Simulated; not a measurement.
# BaMgNCl: complex band structure, part 2 of 3

Wanted: the relaxed cell of BaMgNCl, its band edges and its decay constants. It is built by putting Mg for part of the Ba in the Ba2NCl structure of space group R-3m, with the volume rescaled by atomic radii. The parent structure comes from the Materials Project.

r2SCAN DFT, plane waves, PAW files (the session's first sound run).

So far. Step 2 (Relaxing the new crystal): The largest force component on a free atom ends at 0.0019 eV/Å.

The structure was built from a prototype and need not be the compound's stable phase.

### Step 3. Band edges

The energy window and the wavevectors of the next steps follow from the band edges, so these are searched first, off the mesh as well.

input.yaml

```yaml
crystal:
  lattice:
    - [1.8238278849, 1.0529875203, 6.9097188056]
    - [-1.8238278849, 1.0529875203, 6.9097188056]
    - [0.0, -2.1059750407, 6.9097188056]
  atoms:
    - { symbol: Mg, position: [0.2281997848, 0.2281997848, 0.2281997848] }
    - { symbol: Ba, position: [0.7734382275, 0.7734382275, 0.7734382275] }
    - { symbol: "N", position: [0.5149089708, 0.5149089708, 0.5149089708] }
    - { symbol: Cl, position: [-0.0165469831, -0.0165469831, -0.0165469831] }
kpoints:
  mp_grid: { grid: [8, 8, 8] }
  band_path: { path: [VBM, CBM], npoints: 30 }
scf:
  occupations: { method: fixed }
hamiltonian:
  xc: r2scan
output:
  eigenvalues: true
  write_potential: true
  write_density: true
  volumetric_format: npy
  elf: true
```

Run with:

```bash
$ dft run input.yaml --threads 2 --pin off --max-ram 4096MiB --backend cpu --events-out ev --progress --plain --runs-dir out
```

Numbers of over 12 decimals in the logs are rounded to 6 here.

Log:

```text
[...]
Crystal: 4 atoms, lattice volume = 79.619 Å³
Basis set: ecut = 500 eV, 2035 PW (Γ), FFT grids on a1−a2, a2, −a2+a3, exchange–correlation on 108×216×108 points (64 copies of the dense FFT grid, shifted against one another)
Bands: 20, of which v1, the nominal top of the filled ones, is band 16 counted from 1 (15 counted from 0)
Symmetry: 6 space group operations
[...]
k-points: 65 of 512 (time reversal used)
[...]
SCF iter   1: F=—  HF=-9364.341243 eV  |F-HF|=—  |Δ(HF+E_count)|=         —  Δρ=7.97e-3  dr2=9.81e-2  dr2_τ=6.97e-2  ethr=1.77e-3  ⟨swp⟩=4.8  Hψ=6134  notcnv=0  defer=119
[...]
SCF iter   7: F=-9364.465335 eV  HF=-9364.465335 eV  |F-HF|=2.66e-8  |Δ(HF+E_count)|=   1.41e-7  Δρ=8.37e-6  dr2=8.89e-8  dr2_τ=3.89e-9  ethr=3.13e-10  ⟨swp⟩=5.4  Hψ=6664  notcnv=0
SCF 1 converged in 7 iterations: F = -9364.465335 eV  dr2 = 8.89e-8
[...]
NSCF: frozen V_eff on 32 k-points
[...]
SCF converged after 7 iterations
Free energy (F): -9364.465335 eV
[...]
Internal energy: -9364.465335 eV  (E = F + TS)
E sigma→0 (E₀):  -9364.465335 eV
Fermi energy:    7.712167 eV
[...]
--- Band table (eV; the first three rows and the last of 65) ---
  k-point 0: bands = [... 12 lower, 4.9515, 7.0077, 7.5525, 7.5525, 10.4018, 12.2295, 12.9677, 12.9677]
  k-point 1: bands = [... 12 lower, 4.8699, 6.8189, 7.4899, 7.5630, 10.9616, 11.9670, 12.7639, 13.2322]
  k-point 2: bands = [... 12 lower, 4.6787, 6.4511, 7.4764, 7.5548, 10.9516, 12.0550, 13.2912, 14.0543]
  k-point 64: bands = [... 12 lower, 4.9676, 6.5926, 7.5189, 7.5189, 11.0008, 12.5425, 13.0931, 13.0931]
```

The job ended after 31 s (2 threads of Arm Neoverse V1, shared host; peak memory 0.52 GiB).

In the SCF lines HF is the Harris–Foulkes energy and dr2 the Hartree energy of the density residual, in eV; the loop may stop once dr2 is under the threshold and the program's other checks hold. Hψ counts applications of the Hamiltonian.

Numbers from this step:

| Quantity | Value |
| --- | --- |
| free energy | -9364.4653 eV |
| Fermi energy | 7.712 eV |
| gap on the k-mesh | 2.366 eV |
| gap on path | 2.353 eV, by band count; negative where bands overlap |
| direct gap on path | 2.700 eV |
| edge places on path | 0, 2.405 1/A along the path |

The electronic bands at the labelled points (eV, zero at the Fermi level (highest filled level under fixed occupations); v1 is the highest filled band, c1 the lowest empty one):

| point | v4 | v3 | v2 | v1 | c1 | c2 | c3 | c4 |
| --- | --- | --- | --- | --- | --- | --- | --- | --- |
| VBM | -3.62 | -1.51 | -0.22 | 0.01 | 3.23 | 4.22 | 5.87 | 6.74 |
| halfway | -2.85 | -0.95 | -0.20 | -0.15 | 3.31 | 4.23 | 5.10 | 5.50 |
| CBM | -3.25 | -1.54 | -0.60 | -0.33 | 2.37 | 5.11 | 6.00 | 6.60 |

The electronic bands as a text plot (rows in eV, shown from -5.1 to 5.4 only; labels by their first letter):

```
    5.2 |       +++++           +++++++++++++++++        ++++++++
    4.7 |   ++++     ++++++                          ++++
    4.3 |+++               +++++  +++++++++++++++++++
    3.8 |                       ++
    3.4 |+++         +++++++++++++++++       ++++++++++
    3.0 |   +++++++++                 +++++++          +++
    2.5 |                                                 +++++++
    2.1 |
    1.7 |
    1.2 |
    0.8 |
    0.3 |
   -0.1 |***************************************************
   -0.5 |     ****************                           ********
   -1.0 |                       *******************
   -1.4 |***     ***************                   **************
   -1.8 |   *****
   -2.3 |
   -2.7 |                         ***************
   -3.1 |                  **************************************
   -3.6 |***     **********   ****               **
   -4.0 |   ******************                     **************
   -4.5 |*****           ********************************
   -4.9 |   *************                                ********
         V                                                      C
```

Valence density in the ac plane of the conventional cell at fractional y = 0.000, with atoms of Mg and Ba and N and Cl within 0.2 Å of it. It is the smooth field of the valence electrons, not physical close to the nuclei.

Values in e/Å³, 24 rows by 14 columns, each cell a mean:
```
 1  1  1  0  0  0  0  0  0  0  0  0  1  1
 0  0  0  0  0  0  0  0  0  0  0  0  0  0
 0  0  0  0  0  0  1  1  1  0  0  0  0  0
 0  0  0  0  0  0  0  0  0  0  0  0  0  0
 2  1  0  0  0  0  0  0  0  0  0  0  1  2
19 10  2  0  0  0  0  0  0  0  0  0  4 14
 0  0  0  0  0  0  0  0  0  0  0  0  0  0
 0  0  0  0  0  0  0  0  0  0  0  0  0  0
 0  0  0  0  0  0  0  0  0  0  0  0  0  0
 0  0  0  0  0  0  0  0  0  0  0  0  0  0
 0  0  0  0  0  0  1  1  1  0  0  0  0  0
 2  1  1  0  0  0  0  0  0  0  0  0  1  1
 3  3  1  1  0  0  0  0  0  0  0  1  2  3
 0  0  0  0  0  0  0  0  0  0  0  0  0  0
 0  0  0  0  0  0  0  0  0  0  0  0  0  0
 0  0  0  0  0  0  0  0  0  0  0  0  0  0
 0  0  0  0  0  0  0  0  0  0  0  0  0  0
 1  1  1  0  0  0  0  0  0  0  0  1  1  1
 1  1  1  1  1  0  0  0  0  0  1  1  1  1
 1  1  1  0  0  0  0  0  0  0  0  1  1  1
 0  0  0  0  0  0  0  0  0  0  0  0  0  0
 0  0  0  0  0  0  0  0  0  0  0  0  0  0
 1  1  1  0  0  0  0  0  0  0  0  0  1  1
 1  1  2  1  0  0  0  0  0  0  1  1  2  1
```
Columns run along a (3.6 Å), rows up along c (20.7 Å), edges of the conventional cell, whose origin can differ from the input's. Atoms in or near the plane, at fractional coordinates: Mg at (0.00, 0.77), Ba at (0.00, 0.23), N at (0.00, 0.49), Cl at (0.00, 0.02).

Electrostatic potential energy in the ac plane of the conventional cell at fractional y = 0.000, with atoms of Mg and Ba and N and Cl within 0.2 Å of it. With pseudopotentials it is smooth inside the atoms' cores, unlike the true potential.

Ten even steps from '_' (-37 eV) to '@' (12 eV), each cell a mean:
```
++**##@@@@@@@@@@@@@@@@%%##**
@@@@@@@@%%%%%%%%%%%%%%@@@@@@
@@@@%%%%%%##******##%%%%@@@@
@@@@@@@@@@@@%%%%%%@@@@@@@@@@
==++##%%@@@@@@@@@@@@@@%%**++
____--##%%@@@@@@@@@@%%**..__
**##%%%%@@@@@@@@@@@@@@%%####
@@@@@@@@@@@@@@@@@@@@@@@@@@@@
@@@@@@@@@@@@@@@@@@@@@@@@@@@@
@@@@@@@@%%%%%%%%%%%%%%@@@@@@
@@@@@@%%%%##******##%%%%@@@@
++**%%@@@@%%%%%%%%@@@@@@##**
__..**@@@@@@@@@@@@@@@@%%==..
@@@@@@@@@@%%%%%%%%@@@@@@@@@@
@@@@@@@@@@@@@@@@@@@@@@@@@@@@
@@@@@@@@@@@@@@@@@@@@@@@@@@@@
@@@@@@@@@@@@@@@@@@@@@@@@@@@@
--==++**%%%%@@@@@@%%##**==--
____..--**%%%%@@%%##++::..__
====++##%%@@@@@@@@@@%%**++==
@@@@@@@@@@@@@@@@@@@@@@@@@@@@
@@@@@@@@@@@@%%%%%%@@@@@@@@@@
++**%%@@@@@@@@@@@@@@@@%%##**
____::**@@@@@@@@@@@@%%++____
```
Columns run along a (3.6 Å; values clipped at the 3rd and 97th percentile), rows up along c (20.7 Å), edges of the conventional cell, whose origin can differ from the input's. Atoms in or near the plane, at fractional coordinates: Mg at (0.00, 0.77), Ba at (0.00, 0.23), N at (0.00, 0.49), Cl at (0.00, 0.02).

ELF in the ac plane of the conventional cell at fractional y = 0.000, with atoms of Mg and Ba and N and Cl within 0.2 Å of it. It is the smooth field of the valence electrons, not physical close to the nuclei.

Values, 24 rows by 14 columns, each cell a mean:
```
0.79 0.79 0.73 0.61 0.43 0.20 0.07 0.04 0.09 0.28 0.50 0.67 0.77 0.79
0.20 0.17 0.13 0.15 0.25 0.37 0.46 0.48 0.44 0.32 0.19 0.12 0.14 0.18
0.02 0.04 0.10 0.25 0.44 0.59 0.66 0.67 0.64 0.55 0.37 0.17 0.06 0.03
0.07 0.08 0.11 0.16 0.21 0.25 0.28 0.28 0.27 0.23 0.19 0.14 0.10 0.08
0.19 0.17 0.13 0.21 0.41 0.55 0.57 0.58 0.57 0.51 0.34 0.18 0.15 0.18
0.32 0.36 0.27 0.08 0.10 0.22 0.26 0.27 0.26 0.19 0.08 0.13 0.34 0.35
0.11 0.09 0.09 0.16 0.29 0.38 0.42 0.43 0.41 0.35 0.24 0.11 0.08 0.10
0.03 0.05 0.16 0.38 0.60 0.72 0.77 0.78 0.76 0.69 0.53 0.28 0.09 0.03
0.01 0.02 0.07 0.15 0.26 0.34 0.39 0.40 0.38 0.32 0.22 0.11 0.04 0.02
0.02 0.02 0.04 0.10 0.23 0.37 0.44 0.46 0.42 0.32 0.19 0.08 0.03 0.02
0.33 0.27 0.16 0.19 0.40 0.65 0.77 0.79 0.73 0.56 0.32 0.18 0.20 0.29
0.72 0.74 0.67 0.48 0.29 0.22 0.25 0.27 0.24 0.24 0.36 0.55 0.70 0.73
0.42 0.62 0.79 0.78 0.63 0.34 0.14 0.09 0.19 0.46 0.69 0.80 0.75 0.54
0.59 0.57 0.52 0.42 0.26 0.11 0.05 0.04 0.06 0.16 0.32 0.46 0.54 0.58
0.06 0.06 0.07 0.13 0.26 0.41 0.49 0.51 0.47 0.36 0.22 0.10 0.06 0.06
0.01 0.03 0.11 0.32 0.58 0.74 0.80 0.82 0.79 0.69 0.49 0.24 0.07 0.02
0.15 0.13 0.10 0.13 0.24 0.39 0.49 0.53 0.47 0.34 0.20 0.12 0.12 0.14
0.69 0.72 0.74 0.64 0.44 0.18 0.07 0.05 0.09 0.28 0.52 0.68 0.73 0.70
0.15 0.30 0.69 0.82 0.68 0.33 0.11 0.07 0.15 0.46 0.76 0.82 0.55 0.23
0.69 0.67 0.59 0.42 0.28 0.29 0.40 0.46 0.36 0.25 0.30 0.48 0.64 0.69
0.09 0.09 0.11 0.22 0.40 0.57 0.64 0.66 0.62 0.51 0.33 0.16 0.09 0.08
0.15 0.14 0.12 0.13 0.16 0.17 0.15 0.15 0.16 0.16 0.15 0.13 0.13 0.14
0.76 0.76 0.72 0.62 0.46 0.22 0.08 0.04 0.11 0.31 0.52 0.67 0.74 0.76
0.49 0.67 0.84 0.85 0.77 0.48 0.15 0.06 0.24 0.62 0.81 0.86 0.79 0.60
```
Columns run along a (3.6 Å), rows up along c (20.7 Å), edges of the conventional cell, whose origin can differ from the input's. Atoms in or near the plane, at fractional coordinates: Mg at (0.00, 0.77), Ba at (0.00, 0.23), N at (0.00, 0.49), Cl at (0.00, 0.02).

The searched edges give 2.35 eV, against 2.37 eV on the mesh.

### Step 4. Complex bands, plane (001)

This step: r2SCAN DFT, plane waves, PAW files; complex bands by layer matching along the plane's normal.

The same crystal is laid in a cell whose first two vectors span the (001) plane (indices of the standard conventional cell, whose axes can be ordered otherwise than in the bulk input). At fixed energy and wavevector in the plane the solver finds all kz, real and complex. A few wavevectors are listed, (0, 0), (-0.5, -0.5) and (-0.4375, -0.2188) in units of the plane's reciprocal vectors; the slowest state needn't be among them.

input.yaml

```yaml
crystal:
  lattice:
    - [3.64765577, 0.0, 0.0]
    - [1.823827885, 3.158962561, 0.0]
    - [1.823827885, -1.05298752, 6.909718806]
  atoms:
    - { symbol: Mg, position: [0.4563995696, 0.7718002152, 0.3154006456] }
    - { symbol: Ba, position: [0.546876455, 0.2265617725, 0.6796853175] }
    - { symbol: "N", position: [0.0298179416, 0.4850910292, 0.4552730876] }
    - { symbol: Cl, position: [0.9669060338, 0.0165469831, 0.0496409493] }
kpoints:
  mp_grid: { grid: [8, 8, 8] }
scf:
  occupations: { method: fixed }
hamiltonian:
  xc: r2scan
output:
  eigenvalues: true
  transmission:
    leads: [[0, 0]]
    kpoints: [[0.0, 0.0], [-0.5, -0.5], [-0.4375, -0.2188]]
    e_range: [-1.0, 3.35]
    de: 0.11
```

Log:

```text
[...]
Crystal: 4 atoms, lattice volume = 79.619 Å³
Basis set: ecut = 500 eV, 2035 PW (Γ), exchange–correlation on 108×108×216 points (64 copies of the dense FFT grid, shifted against one another)
Bands: 20, of which v1, the nominal top of the filled ones, is band 16 counted from 1 (15 counted from 0)
Symmetry: 6 space group operations
[...]
k-points: 65 of 512 (time reversal used)
[...]
SCF iter   1: F=—  HF=-9364.341234 eV  |F-HF|=—  |Δ(HF+E_count)|=         —  Δρ=7.97e-3  dr2=9.81e-2  dr2_τ=6.97e-2  ethr=1.77e-3  ⟨swp⟩=4.8  Hψ=6129  notcnv=0  defer=118
[...]
SCF iter   7: F=-9364.465335 eV  HF=-9364.465335 eV  |F-HF|=2.88e-8  |Δ(HF+E_count)|=   1.41e-7  Δρ=8.54e-6  dr2=9.30e-8  dr2_τ=3.98e-9  ethr=3.13e-10  ⟨swp⟩=5.4  Hψ=6714  notcnv=0
SCF 1 converged in 7 iterations: F = -9364.465335 eV  dr2 = 9.30e-8
[...]
transmission: 10 of 30 steps passed
transmission: 20 of 30 steps passed
transmission: 30 of 30 steps passed
SCF converged after 7 iterations
Free energy (F): -9364.465335 eV
[...]
Internal energy: -9364.465335 eV  (E = F + TS)
E sigma→0 (E₀):  -9364.465335 eV
Fermi energy:    7.712174 eV
[...]
--- Band table (eV; the first three rows and the last of 65) ---
  k-point 0: bands = [... 12 lower, 4.9515, 7.0077, 7.5525, 7.5525, 10.4018, 12.2295, 12.9677, 12.9677]
  k-point 1: bands = [... 12 lower, 4.9539, 6.9417, 7.5476, 7.5476, 10.5063, 12.2138, 12.9854, 12.9854]
  k-point 2: bands = [... 12 lower, 4.9595, 6.7910, 7.5357, 7.5357, 10.7408, 12.2319, 13.0291, 13.0291]
  k-point 64: bands = [... 12 lower, 3.6256, 6.0397, 7.3077, 7.6646, 11.1925, 12.5098, 13.9794, 14.4257]
--- Transmission ---
  basis      : 121 plane waves across, 10 finite elements along
  points     : 3, as listed
  energies   : 40 from -1.000000 to 3.290000 eV about the Fermi level, 0.110000 eV apart; the leads are filled to 1.182799 eV, and channels, transmission and decay are at 1.200000 eV
  crystal 0  : Mg1N1Ba1Cl1, at the sites [0, 0], period 6.9097 Å: whole cells are its period
    offset         : up to 0.0000 Å between an atom of the period and one for which it stands
    channels       : 0.000000e0 a spin
    conductance    : none, the energies end too early or step too widely for 300 K: set another output.transmission.e_range or a lower de, or, where they end at an eighth of basis.ecutwfc, a higher one
    slowest decay  : 0.3000 /Å at (0.0000, 0.0000)
```

Elapsed: 21 s, on 2 threads; peak memory 0.55 GiB.

This step gave:

- level to which the leads are filled: 1.183 eV from the Fermi level
- decay constant at the filling level, zone centre: 0.3000 Å⁻¹
- decay constant at the filling level, slowest listed point: 0.3 Å⁻¹

K parallel (0, 0); values up to 1.5 1/Å, a degenerate pair printed once or twice; energies at which all values exceed this have no row. Table of Im kz of the slowest decaying states by energy, zero at the highest filled level on the SCF mesh:

| energy (eV) | decay 1 (Å⁻¹) | decay 2 (Å⁻¹) | decay 3 (Å⁻¹) | decay 4 (Å⁻¹) |
| --- | --- | --- | --- | --- |
| -1.00 | 0.649 | 0.878 | 1.27 | 1.38 |
| -0.67 | 0.0783 | 0.584 | 0.856 | 1.24 |
| -0.34 | 0.221 | 0.428 | 0.832 | 1.21 |
| -0.12 | 0.259 | 0.273 | 0.816 | 1.19 |
| -0.01 | 0.272 | 0.432 | 0.808 | 1.18 |
| 0.21 | 0.290 | 0.552 | 0.791 | 1.15 |
| 0.54 | 0.305 | 0.635 | 0.764 | 1.12 |
| 0.87 | 0.307 | 0.680 | 0.736 | 1.09 |
| 1.20 | 0.300 | 0.705 | 0.706 | 1.06 |
| 1.42 | 0.290 | 0.683 | 0.716 | 1.04 |
| 1.75 | 0.267 | 0.647 | 0.724 | 1.01 |
| 2.08 | 0.229 | 0.606 | 0.723 | 0.977 |
| 2.41 | 0.167 | 0.560 | 0.716 | 0.947 |
| 2.63 | 0.0815 | 0.525 | 0.708 | 0.927 |
| 2.96 | 0.462 | 0.690 | 0.896 | 1.06 |
| 3.29 | 0.0177 | 0.369 | 0.667 | 0.865 |

K parallel (-0.5, -0.5); values up to 1.5 1/Å, a degenerate pair printed once or twice; energies at which all values exceed this have no row. The Im kz of the slowest decaying states by energy, zero at the highest filled level on the SCF mesh:

| energy (eV) | decay 1 (Å⁻¹) | decay 2 (Å⁻¹) | decay 3 (Å⁻¹) | decay 4 (Å⁻¹) |
| --- | --- | --- | --- | --- |
| -1.00 | 0.251 | 0.472 | 0.832 | - |
| -0.67 | 0.148 | 0.263 | 0.386 | 0.798 |
| -0.34 | 0.0640 | 0.337 | 0.765 | - |
| -0.12 | 0.134 | 0.255 | 0.360 | 0.742 |
| -0.01 | 0.183 | 0.332 | 0.368 | 0.730 |
| 0.21 | 0.242 | 0.380 | 0.417 | 0.707 |
| 0.54 | 0.293 | 0.389 | 0.487 | 0.672 |
| 0.87 | 0.323 | 0.387 | 0.529 | 0.637 |
| 1.20 | 0.341 | 0.375 | 0.557 | 0.603 |
| 1.42 | 0.347 | 0.359 | 0.571 | 0.581 |
| 1.75 | 0.318 | 0.351 | 0.550 | 0.586 |
| 2.08 | 0.240 | 0.346 | 0.522 | 0.596 |
| 2.41 | 0.333 | 0.496 | 0.601 | - |
| 2.63 | 0.315 | 0.480 | 0.603 | - |
| 2.96 | 0.267 | 0.455 | 0.603 | - |
| 3.29 | 0.291 | 0.429 | 0.599 | - |

K parallel (-0.4375, -0.2188); values up to 1.5 1/Å, a degenerate pair printed once or twice; energies at which all values exceed this have no row. The Im kz of the slowest decaying states by energy, zero at the highest filled level on the SCF mesh:

| energy (eV) | decay 1 (Å⁻¹) | decay 2 (Å⁻¹) | decay 3 (Å⁻¹) | decay 4 (Å⁻¹) |
| --- | --- | --- | --- | --- |
| -1.00 | 0.218 | 0.413 | 0.413 | 1.17 |
| -0.67 | 0.119 | 0.395 | 0.428 | 1.13 |
| -0.34 | 0.245 | 0.506 | 1.09 | 1.09 |
| -0.12 | 0.147 | 0.534 | 1.06 | 1.07 |
| -0.01 | 0.204 | 0.546 | 1.05 | 1.05 |
| 0.21 | 0.268 | 0.268 | 0.567 | 1.02 |
| 0.54 | 0.332 | 0.379 | 0.592 | 0.976 |
| 0.87 | 0.368 | 0.443 | 0.613 | 0.929 |
| 1.20 | 0.392 | 0.485 | 0.629 | 0.880 |
| 1.42 | 0.403 | 0.505 | 0.639 | 0.841 |
| 1.75 | 0.413 | 0.526 | 0.650 | 0.744 |
| 2.08 | 0.417 | 0.532 | 0.658 | 0.671 |
| 2.41 | 0.416 | 0.503 | 0.620 | 0.662 |
| 2.63 | 0.414 | 0.449 | 0.606 | 0.662 |
| 2.96 | 0.332 | 0.388 | 0.599 | 0.658 |
| 3.29 | 0.366 | 0.593 | 0.651 | 0.661 |

At the listed wavevectors the last open channel is at -0.01 eV and the next at +2.41 eV on the grid. At +1.20 eV, the grid energy nearest the filling level (the middle of the gap on the SCF mesh), the slowest state at the listed wavevectors decays with κ = 0.3 Å⁻¹, its amplitude falling by e over 3.3 Å. Through 1 nm of this crystal that state's transmission falls by exp(−2 × 0.3 Å⁻¹ × 10 Å) = 0.0025.

### Step 5. Decay over the two-dimensional zone

The listed points could miss the slowest state, so one energy near mid-gap is solved on a mesh of 14×14.

input.yaml: that of step 4 with these lines changed.

```diff
@@ -18,6 +18,2 @@
   eigenvalues: true
-  transmission:
-    leads: [[0, 0]]
-    kpoints: [[0.0, 0.0], [-0.5, -0.5], [-0.4375, -0.2188]]
-    e_range: [-1.0, 3.35]
-    de: 0.11
+  transmission: { leads: [[0, 0]], kmesh: [14, 14], e_range: [1.18, 1.19], de: 0.05 }
```

Log:

```text
[...]
Crystal: 4 atoms, lattice volume = 79.619 Å³
Basis set: ecut = 500 eV, 2035 PW (Γ), exchange–correlation on 108×108×216 points (64 copies of the dense FFT grid, shifted against one another)
Bands: 20, of which v1, the nominal top of the filled ones, is band 16 counted from 1 (15 counted from 0)
Symmetry: 6 space group operations
[...]
k-points: 65 of 512 (time reversal used)
[...]
SCF iter   1: F=—  HF=-9364.341234 eV  |F-HF|=—  |Δ(HF+E_count)|=         —  Δρ=7.97e-3  dr2=9.81e-2  dr2_τ=6.97e-2  ethr=1.77e-3  ⟨swp⟩=4.8  Hψ=6129  notcnv=0  defer=118
[...]
SCF iter   7: F=-9364.465335 eV  HF=-9364.465335 eV  |F-HF|=2.88e-8  |Δ(HF+E_count)|=   1.41e-7  Δρ=8.54e-6  dr2=9.30e-8  dr2_τ=3.98e-9  ethr=3.13e-10  ⟨swp⟩=5.4  Hψ=6714  notcnv=0
SCF 1 converged in 7 iterations: F = -9364.465335 eV  dr2 = 9.30e-8
[...]
transmission: 40 of 240 steps passed
transmission: 80 of 240 steps passed
[...]
transmission: 240 of 240 steps passed
SCF converged after 7 iterations
Free energy (F): -9364.465335 eV
[...]
Internal energy: -9364.465335 eV  (E = F + TS)
E sigma→0 (E₀):  -9364.465335 eV
Fermi energy:    7.712174 eV
[...]
--- Band table (eV; the first three rows and the last of 65) ---
  k-point 0: bands = [... 12 lower, 4.9515, 7.0077, 7.5525, 7.5525, 10.4018, 12.2295, 12.9677, 12.9677]
  k-point 1: bands = [... 12 lower, 4.9539, 6.9417, 7.5476, 7.5476, 10.5063, 12.2138, 12.9854, 12.9854]
  k-point 2: bands = [... 12 lower, 4.9595, 6.7910, 7.5357, 7.5357, 10.7408, 12.2319, 13.0291, 13.0291]
  k-point 64: bands = [... 12 lower, 3.6256, 6.0397, 7.3077, 7.6646, 11.1925, 12.5098, 13.9794, 14.4257]
--- Transmission ---
  basis      : 121 plane waves across, 10 finite elements along
  points     : 24, standing for a mesh of 14 x 14
  energies   : 1 from 1.180000 to 1.180000 eV about the Fermi level; the leads are filled to 1.182799 eV, and channels, transmission and decay are at 1.180000 eV
[...]
channels       : 0.000000e0 a spin
    conductance    : none, crystal 0 has no channel at the energies, or these end too early or step too widely for 300 K: set another output.transmission.e_range or a lower de, or, where they end at an eighth of basis.ecutwfc, a higher one
    slowest decay  : 0.3007 /Å at (0.0000, 0.0000)
```

Elapsed: 22 s, on 2 threads; peak memory 0.58 GiB.

Numbers from this step:

```
least decay constant on the mesh : 0.3007 Å⁻¹
```

Slowest decay constant (1/Å; 0 where a channel is open) over k1 and k2. At 1.1800 eV from the Fermi level.

Ten even steps from '_' (0.301) to '@' (0.498):
```
--++******++--::--======--::
++********++----========----
++******++======++%%++======
++****++====++**####**++====
++++++====%%##%%@@%%##%%====
------==++##@@::::@@##++==--
..::--==**%%::__::%%**==--::
----==++##@@::::@@##++==----
++====%%##%%@@%%##%%====++++
++====++**####**++====++****
++======++%%++======++******
++----========----++********
--::--======--::--++******++
..--++++++++--..--++++++++--
```
Columns: k1 (b1) from -0.5 to 0.429; rows upwards: k2 (b2) from -0.5 to 0.429.

The least value on the mesh is 0.301 Å⁻¹ at +1.18 eV. At that energy the listed points give about 0.301 Å⁻¹ by interpolation, so the mesh holds no clearly slower state.

(Continued in part 3 of 3.)

[Logs are printed without paths, hosts, clocks, repeated set-up lines and the standing remarks that a program may print on its own settings, such as how far it seeks lower states.]

[Hosts, paths, dates, database ids (printed as entryN), source tags and the programs' standing remarks are cut or masked in the printed files.]
